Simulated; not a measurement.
# Simulated STM of HfGe2N4, 3 layers, AA', part 2 of 3

Wanted: filled- and empty-state images of HfGe2N4, 3 layers, AA'.

Plane-wave DFT, PBE-D3(BJ), built-in PAW (the session's first sound run).

So far. Step 2 (Relaxing the slab): The lattice constant a goes from 3.020 to 3.137 Å.

## 3. Images and spectra (continued)

Density over a1 and a2. Constant height 4.5 Å over the top atom, sample bias -3 V.

Ten even steps from '_' (1.02 × 1e-6 e/Å³) to '@' (1.33 × 1e-6 e/Å³):
```
@@@@%%%%##**==--::::........::::--==**##%%%%@@@@
@@%%%%##**++==--::..........::--==++**##%%%%@@@@
%%%%##**++==--::....____....::--==++**##%%%%%%%%
####**++==--::....______....::--==++**####%%%%%%
****++==--::....________....::--==++****########
++====--::....__________....::--====++**********
==----::....____________....::----====++++++++==
--::::....______________....::::----==========--
::::....________________....::::::------------::
......__________________......::::::::::::::::::
......________________..........................
................................................
................................________........
..::::::::::::::::::........______________......
::::------------::::::......____________......::
----==========----::::....______________....::::
====++++++++====----::....____________....::----
++**********++====--::....__________....::--====
**########****++==--::....________....::--==++**
##%%%%%%####**++==--::......__......::--==++**##
%%%%%%%%%%##**++==--::............::--==++**##%%
@@@@@@%%%%##**++==--::..........::--==++**##%%%%
@@@@@@%%%%##**==--::::........::::--==**##%%%%@@
@@@@@@%%##**++==--::..........::--==++**##%%@@@@
```
Columns: a1 from 0 to 0.958; rows upwards: a2 from 0 to 0.958.

Table of local density of states 4 A over the top atom by energy, zero at the Fermi level of the run, which the smearing sets inside the gap; values in e/(Å³ eV):

```csv
energy (eV),mean over the cell,over N (atom 21),over Ge (atom 20)
-2.90,4.2e-7,4.9e-7,3.9e-7
-2.70,1.2e-6,1.4e-6,1.2e-6
-2.30,1.6e-6,1.9e-6,1.4e-6
-2.10,4.2e-6,4.7e-6,3.9e-6
-1.70,3.3e-6,5.4e-6,2.1e-6
-1.50,1.9e-6,2.8e-6,1.4e-6
-1.30,3.4e-6,4.4e-6,2.9e-6
-0.90,9.4e-7,1.0e-6,9.0e-7
-0.70,8.9e-7,9.3e-7,8.7e-7
-0.50,0,0,0
-0.10,0,0,0
0.10,0,0,0
0.50,6.0e-8,5.9e-8,6.1e-8
0.70,4.4e-7,4.4e-7,4.5e-7
0.90,1.3e-6,1.3e-6,1.4e-6
1.30,1.5e-6,1.5e-6,1.5e-6
1.50,2.7e-6,2.7e-6,2.8e-6
1.70,3.0e-6,3.0e-6,3.1e-6
2.10,1.6e-6,1.5e-6,1.6e-6
2.30,6.0e-6,5.9e-6,6.2e-6
2.70,2.8e-5,2.8e-5,2.9e-5
2.90,3.1e-5,3.1e-5,3.2e-5
```

States from 0 to 0.8 eV. The planar mean of the window's density by height over the top atom:

| height over the top atom (Å) | planar mean of the window's density (e/Å³) |
| --- | --- |
| 1.50 | 1.7e-5 |
| 1.75 | 1.1e-5 |
| 2.00 | 6.8e-6 |
| 2.25 | 4.2e-6 |
| 2.50 | 2.6e-6 |
| 2.75 | 1.5e-6 |
| 3.00 | 9.1e-7 |
| 3.25 | 5.3e-7 |
| 3.50 | 3.1e-7 |
| 3.75 | 1.8e-7 |
| 4.00 | 1.0e-7 |
| 4.25 | 5.7e-8 |
| 4.50 | 3.2e-8 |
| 4.75 | 1.8e-8 |
| 5.00 | 1.0e-8 |
| 5.25 | 5.9e-9 |
| 5.50 | 3.3e-9 |
| 5.75 | 1.9e-9 |
| 6.00 | 1.1e-9 |
| 6.25 | 6.0e-10 |
| 6.50 | 3.4e-10 |
| 6.75 | 1.9e-10 |

Projected DOS per atom over height of the atomic layer and energy from the Fermi level. Layers: N Ge N Hf N Ge N N Ge N Hf N Ge N N Ge N Hf N Ge N from below.

Ten even steps from '_' (0.00 states/eV) to '@' (1.69 states/eV), each cell a mean:
```
....______........______........______....
..::______::....::______::....::______::..
::==__..__--::::--__..__--::::--__..__==::
....______........______........______....
__________________________________________
______..____________..____________..______
______@@____________@@____________@@______
______@@____________@@____________@@______
__________________________________________
__________________________________________
__________________________________________
__________________________________________
::__::__::__----__::__::__----__::__::__::
##__**..++__==++__++..++__++==__++..**__##
**__@@::%%__++**__@@::@@__**++__%%::@@__**
--__##--##__----__**--**__----__##--##__--
--__++--++__--==__**--**__==--__++--++__--
::__::::::__::::__::::::__::::__::::::__::
--..::::::..----__::::::__----..::::::..--
--..........----..::..::..----..........--
##--**++**::****::**++**::****::**++**--##
--..==::==..==--..==::==..--==..==::==..--
```
Columns: height of the atomic layer (Å) from 8.5 to 35.6 (not evenly spaced); rows upwards: energy from the Fermi level (eV) from -4.97 to 3.92.

Band density in the ca plane at fractional y = 0.667, with atoms of Ge and N and Hf within 0.2 Å of it.

Ten steps, logarithmic in the rise over the least value, from '0' (0.00 × 1e-2 Å⁻³) to '9' (2.80 × 1e-2 Å⁻³), each cell a mean:
```
00000000000111110000000000000002201210011000
00000000000111110000000000000002201210010000
00000000000010000000010001100001101110122121
00000000000010001122133013324310000001465454
00000000000000011345565125767631320002589896
00000000000000011346575225768631320002699997
00000000000010001233233113424410000001466565
00000000000010000010011001101101100100232122
```
Columns run along c (16.0 Å, from fractional 0.08 to 0.44 of the cell), rows up along a (3.1 Å). Atoms in or near the plane, at fractional coordinates: Ge at (0.21, 0.33), N at (0.25, 0.33), N at (0.30, 0.33), Ge at (0.35, 0.33), N at (0.42, 0.33).

Band density in the ca plane at fractional y = 0.667, with atoms of Ge and N and Hf within 0.2 Å of it.

Ten steps, logarithmic in the rise over the least value, from '0' (0.00 Å⁻³) to '9' (0.65 Å⁻³), each cell a mean:
```
00000000000000000123432331123332233321233233
00000000000000000123432331123322233211233233
00000000000000000123322322345542345542222122
00000000000000000011111113578753368864221111
00000000000000000000013424699862379975333201
00000000000000000000013434799862379985334201
00000000000000000011111223578753368864221111
00000000000000000112322222355542345542222122
```
Columns run along c (16.0 Å, from fractional 0.02 to 0.38 of the cell), rows up along a (3.1 Å). Atoms in or near the plane, at fractional coordinates: Ge at (0.21, 0.33), N at (0.25, 0.33), N at (0.30, 0.33), Ge at (0.35, 0.33).

Band density in the ca plane at fractional y = 0.667, with atoms of Ge and N and Hf within 0.2 Å of it.

Values in units of 1e-1 Å⁻³, 5 rows by 16 columns, each cell a mean:
```
0.0 0.0 0.0 0.1 0.6 0.4 0.2 0.5 0.5 0.6 0.3 0.4 0.5 0.3 0.1 0.1
0.0 0.0 0.0 0.1 0.4 0.3 0.4 1.4 0.7 1.2 0.9 0.3 0.3 0.3 0.5 0.4
0.0 0.0 0.0 0.0 0.1 0.3 1.0 7.5 1.5 4.8 4.7 0.5 0.2 0.5 5.1 3.4
0.0 0.0 0.0 0.0 0.1 0.5 1.2 9.3 1.7 5.8 5.9 0.7 0.2 0.5 8.5 5.5
0.0 0.0 0.0 0.1 0.3 0.3 0.5 2.8 1.0 2.1 1.8 0.3 0.2 0.3 1.1 0.8
```
Columns run along c (16.0 Å, from fractional 0.08 to 0.44 of the cell), rows up along a (3.1 Å). Atoms in or near the plane, at fractional coordinates: Ge at (0.21, 0.33), N at (0.25, 0.33), N at (0.30, 0.33), Ge at (0.35, 0.33), N at (0.42, 0.33).

Over the biases and setpoints the corrugation runs from 0.0048 to 0.32 Å.

## 4. Another functional: hamiltonian.xc = "rpbe"

This step: plane-wave DFT, RPBE, built-in PAW; Tersoff-Hamann images, but for the change named below.

The geometry is kept and the functional is RPBE; other changes against the main runs: but for the change named below files and no dispersion term, which doesn't act on the electrons.

input.yaml reads:

```yaml
crystal:
  lattice:
    - [3.1368191531, 0.0, 0.0]
    - [-1.5684095766, 2.7165650737, 0.0]
    - [0.0, 0.0, 44.0696588698]
  atoms:
    - { symbol: "N", position: [0.0, 0.0, 0.1928764646] }
    - { symbol: Ge, position: [0.3333333333, 0.6666666667, 0.205951449] }
    - { symbol: "N", position: [0.3333333333, 0.6666666667, 0.2483788673] }
    - { symbol: Hf, position: [0.0, 0.0, 0.2760173976] }
    - { symbol: "N", position: [0.3333333333, 0.6666666667, 0.3036380988] }
    - { symbol: Ge, position: [0.3333333333, 0.6666666667, 0.3460211765] }
    - { symbol: "N", position: [0.0, 0.0, 0.3587354935] }
    - { symbol: "N", position: [0.3333333333, 0.6666666667, 0.4172887061] }
    - { symbol: Ge, position: [0.0, 0.0, 0.4299939438] }
    - { symbol: "N", position: [0.0, 0.0, 0.4723781533] }
    - { symbol: Hf, position: [0.3333333333, 0.6666666667, 0.5] }
    - { symbol: "N", position: [0.0, 0.0, 0.5276218467] }
    - { symbol: Ge, position: [0.0, 0.0, 0.5700060562] }
    - { symbol: "N", position: [0.3333333333, 0.6666666667, 0.5827112939] }
    - { symbol: "N", position: [0.0, 0.0, 0.6412645065] }
    - { symbol: Ge, position: [0.3333333333, 0.6666666667, 0.6539788235] }
    - { symbol: "N", position: [0.3333333333, 0.6666666667, 0.6963619012] }
    - { symbol: Hf, position: [0.0, 0.0, 0.7239826024] }
    - { symbol: "N", position: [0.3333333333, 0.6666666667, 0.7516211327] }
    - { symbol: Ge, position: [0.3333333333, 0.6666666667, 0.794048551] }
    - { symbol: "N", position: [0.0, 0.0, 0.8071235354] }
kpoints:
  mp_grid: { grid: [24, 24, 1] }
hamiltonian:
  xc: rpbe
scf:
  occupations: { method: fermi_dirac, width: 0.05 }
  convergence: { dr2_threshold: 1.0e-09 }
  n_extra_bands: 31
efield:
  axis: 3
  dipole_correction: true
  ramp_position: 0.97
  ramp_width: 0.06
output:
  band_densities: [{ e_range: [-2.0, 0] }, { e_range: [0, 2.0] }]
  write_potential: true
  write_density: true
  volumetric_format: npy
```

On the command line:

```console
> dft run input.yaml --threads 4 --pin off --max-ram 12288MiB --backend cpu --events-out ev --progress --plain --runs-dir out
```

It took 3.4 min on 4 threads of Arm Neoverse V1, shared host; peak memory 3.6 GiB.

Numbers from this step:

```yaml
dipole_along_the_normal: -3.67e-6 e·Å
decay_constant_at_minus_2_v: 1.482 Å⁻¹
decay_constant_at_plus_2_v: 1.068 Å⁻¹
```

Tip height over the top atom over a1 and a2. Constant current at the density 7.098e-05 e/Å^3, sample bias -2 V.

Values in Å, 12 rows by 16 columns, each cell a mean:
```
3.16 3.14 3.11 3.08 3.02 2.98 2.92 2.90 2.91 2.94 2.99 3.04 3.09 3.12 3.15 3.16
3.13 3.11 3.07 3.03 2.97 2.92 2.89 2.88 2.91 2.95 3.01 3.05 3.10 3.12 3.14 3.14
3.07 3.05 3.00 2.96 2.91 2.87 2.86 2.87 2.91 2.96 3.01 3.04 3.08 3.09 3.10 3.09
3.01 2.98 2.93 2.90 2.86 2.84 2.85 2.87 2.91 2.95 2.99 3.02 3.04 3.05 3.05 3.03
2.94 2.92 2.89 2.87 2.85 2.85 2.86 2.88 2.91 2.93 2.96 2.97 2.99 2.99 2.98 2.96
2.90 2.90 2.89 2.89 2.89 2.89 2.89 2.90 2.90 2.91 2.92 2.92 2.92 2.92 2.92 2.91
2.92 2.93 2.95 2.95 2.95 2.94 2.93 2.92 2.90 2.89 2.88 2.88 2.88 2.88 2.89 2.91
2.98 3.00 3.01 3.02 3.01 2.99 2.96 2.94 2.90 2.88 2.86 2.85 2.87 2.89 2.93 2.95
3.05 3.07 3.08 3.07 3.05 3.03 2.99 2.95 2.90 2.87 2.86 2.87 2.91 2.94 2.99 3.02
3.11 3.12 3.12 3.10 3.08 3.04 2.99 2.95 2.90 2.88 2.89 2.91 2.97 3.01 3.06 3.09
3.15 3.15 3.14 3.12 3.08 3.04 2.98 2.94 2.90 2.90 2.93 2.97 3.02 3.07 3.11 3.13
3.16 3.16 3.14 3.11 3.06 3.02 2.96 2.92 2.90 2.92 2.96 3.01 3.07 3.10 3.14 3.16
```
Columns: a1 from 0 to 0.958; rows upwards: a2 from 0 to 0.958.

Tip height over the top atom over a1 and a2. Constant current at the density 2.891e-05 e/Å^3, sample bias +2 V.

Values in Å, 12 rows by 16 columns, each cell a mean:
```
3.007 3.007 3.008 3.009 3.010 3.010 3.011 3.011 3.011 3.011 3.010 3.009 3.008 3.008 3.007 3.006
3.006 3.009 3.013 3.017 3.021 3.023 3.026 3.026 3.024 3.022 3.018 3.014 3.010 3.007 3.004 3.004
3.004 3.010 3.018 3.025 3.031 3.034 3.036 3.034 3.030 3.025 3.017 3.011 3.003 3.000 2.998 3.000
3.003 3.011 3.022 3.030 3.037 3.039 3.038 3.035 3.027 3.019 3.008 3.000 2.992 2.988 2.989 2.994
3.001 3.012 3.025 3.032 3.038 3.038 3.034 3.028 3.016 3.005 2.992 2.983 2.976 2.976 2.980 2.988
3.001 3.012 3.024 3.031 3.033 3.031 3.023 3.014 2.999 2.986 2.973 2.965 2.962 2.964 2.974 2.985
3.001 3.012 3.021 3.025 3.024 3.019 3.008 2.996 2.980 2.968 2.955 2.950 2.952 2.958 2.972 2.985
3.002 3.011 3.017 3.018 3.013 3.006 2.992 2.980 2.964 2.953 2.946 2.945 2.950 2.959 2.975 2.988
3.003 3.009 3.012 3.010 3.002 2.994 2.980 2.969 2.956 2.949 2.947 2.949 2.957 2.967 2.981 2.992
3.005 3.008 3.007 3.004 2.996 2.988 2.977 2.968 2.960 2.957 2.958 2.962 2.971 2.980 2.991 2.998
3.006 3.007 3.005 3.001 2.995 2.989 2.982 2.977 2.974 2.974 2.976 2.979 2.987 2.992 2.999 3.003
3.007 3.006 3.005 3.003 3.000 2.998 2.995 2.993 2.993 2.993 2.995 2.997 3.000 3.003 3.005 3.006
```
Columns: a1 from 0 to 0.958; rows upwards: a2 from 0 to 0.958.

The gap is 1.26 eV.

## 5. Another functional: hamiltonian.xc = "r2scan"

This step: plane-wave DFT, r2SCAN, built-in PAW; Tersoff-Hamann images, but for the change named below.

The geometry is kept and the functional is r2SCAN; other changes against the main runs: but for the change named below files, cutoff 420 → 500 and no dispersion term, which doesn't act on the electrons.

Edit input.yaml of step 4 so:

```diff
@@ -30,3 +30,3 @@
 hamiltonian:
-  xc: rpbe
+  xc: r2scan
 scf:
```

Elapsed: 7.1 min, on 4 threads; peak memory 5.1 GiB.

This step gave:

```yaml
dipole_along_the_normal: 9.23e-6 e·Å
decay_constant_at_minus_2_v: 1.534 Å⁻¹
decay_constant_at_plus_2_v: 1.125 Å⁻¹
```

Tip height over the top atom over a1 and a2. Constant current at the density 3.906e-05 e/Å^3, sample bias -2 V.

Ten even steps from '0' (2.83 Å) to '9' (3.17 Å):
```
999887654321123456788999
998876543211123456788999
988765432111123456788999
887665321111123566788888
776554211001124556778888
665432210001223456677777
554321100001123455666666
443211000001123445556555
332110000001123344455444
221110000011122333444333
211111111111122223333222
111111211111122222222222
222222222222211111111112
233334333322211100011122
344455444332211000011223
455565554432210000012234
566666655433210000123345
677777665443210001234456
788887765543211112345567
888888766543211123456678
999988765432211223456788
999988765432212234567889
999988765432222345678899
999987654322122345678999
```
Columns: a1 from 0 to 0.958; rows upwards: a2 from 0 to 0.958.

Tip height over the top atom over a1 and a2. Constant current at the density 1.692e-05 e/Å^3, sample bias +2 V.

Ten even steps from '_' (2.94 Å) to '@' (3.05 Å):
```
++++++++++++++********************++++++++++++++
++++++++**********##########**********++++++++++
++++++******######%%%%%%%%######******++++++++++
++++******####%%%%%%%%%%%%%%####******++++++++++
++++****##%%%%%%@@@@@@@@%%%%%%##****++++++====++
++++**####%%@@@@@@@@@@@@@@%%####**++++==========
++****##%%%%@@@@@@@@@@@@%%%%##****++============
++****##%%@@@@@@@@@@@@@@%%##****++====------====
++**##%%%%@@@@@@@@@@@@%%%%##**++==------------==
++**##%%%%@@@@@@@@@@%%%%##**++==----::::::----==
++**##%%%%@@@@@@@@%%%%##**++==--::::....::::--==
++**##%%%%%%@@%%%%%%##**++==--::..........::--==
++**####%%%%%%%%####**++==--::....____....::--==
++****####%%####****++==--::..__________..::--==
++****########****++==--::..____________..::--==
++**************++==--::....__________....::--==
++++********++++==----::..____________..::----==
++++******++++====--::....__________....::--====
++++++++++++====----::......____......::----====
++++++++++++====----::::..........::::----====++
++++++++++======------::::::::::::------======++
++++++++++========------------------========++++
++++++++++++============================++++++++
++++++++++++++++++++++++++++++++++++++++++++++++
```
Columns: a1 from 0 to 0.958; rows upwards: a2 from 0 to 0.958.

The gap is 1.62 eV.

## 6. The same run with other settings

This step: plane-wave DFT, PBE-D3(BJ), built-in PAW; Tersoff-Hamann images.

A run with a changed input: it repeats the earlier run that gave the images with kpoints.mp_grid.grid from [24, 24, 1] to [6, 6, 1]; its output block differs too.

Edit input.yaml of step 5 so:

```diff
@@ -28,5 +28,6 @@
 kpoints:
-  mp_grid: { grid: [24, 24, 1] }
+  mp_grid: { grid: [6, 6, 1] }
 hamiltonian:
-  xc: r2scan
+  xc: pbe
+  dispersion: d3bj
 scf:
```

It took 22 s on 4 threads; peak memory 1.4 GiB; 86 s of CPU time.

```
                                  quantity  this run  earlier run  difference
              decay constant at -2 V (Å⁻¹)     1.498        1.499     -0.0017
corrugation at -2 V, setpoint from 3 Å (Å)    0.3078       0.3229      -0.015
              decay constant at +2 V (Å⁻¹)     1.118        1.095       0.023
corrugation at +2 V, setpoint from 3 Å (Å)    0.1136       0.1023       0.011
```

What moves beyond 0.01 in its unit (for the dipole 0.5 % and 5e-5 e·Å, for corrugations under 0.1 Å a tenth of their size): decay constant at +2 V (+0.0231 Å⁻¹), corrugation at -2 V, setpoint from 3 Å (-0.0152 Å) and corrugation at +2 V, setpoint from 3 Å (+0.0113 Å).

The change shows in the results, which are not taken further.

(Part 2 of 3 ends here.)

[Logs are printed without paths, hosts, clocks, repeated set-up lines and the standing remarks that a program may print on its own settings, such as how far it seeks lower states.]

[Hosts, paths, dates, database ids (printed as entryN), source tags and the programs' standing remarks are cut or masked in the printed files.]
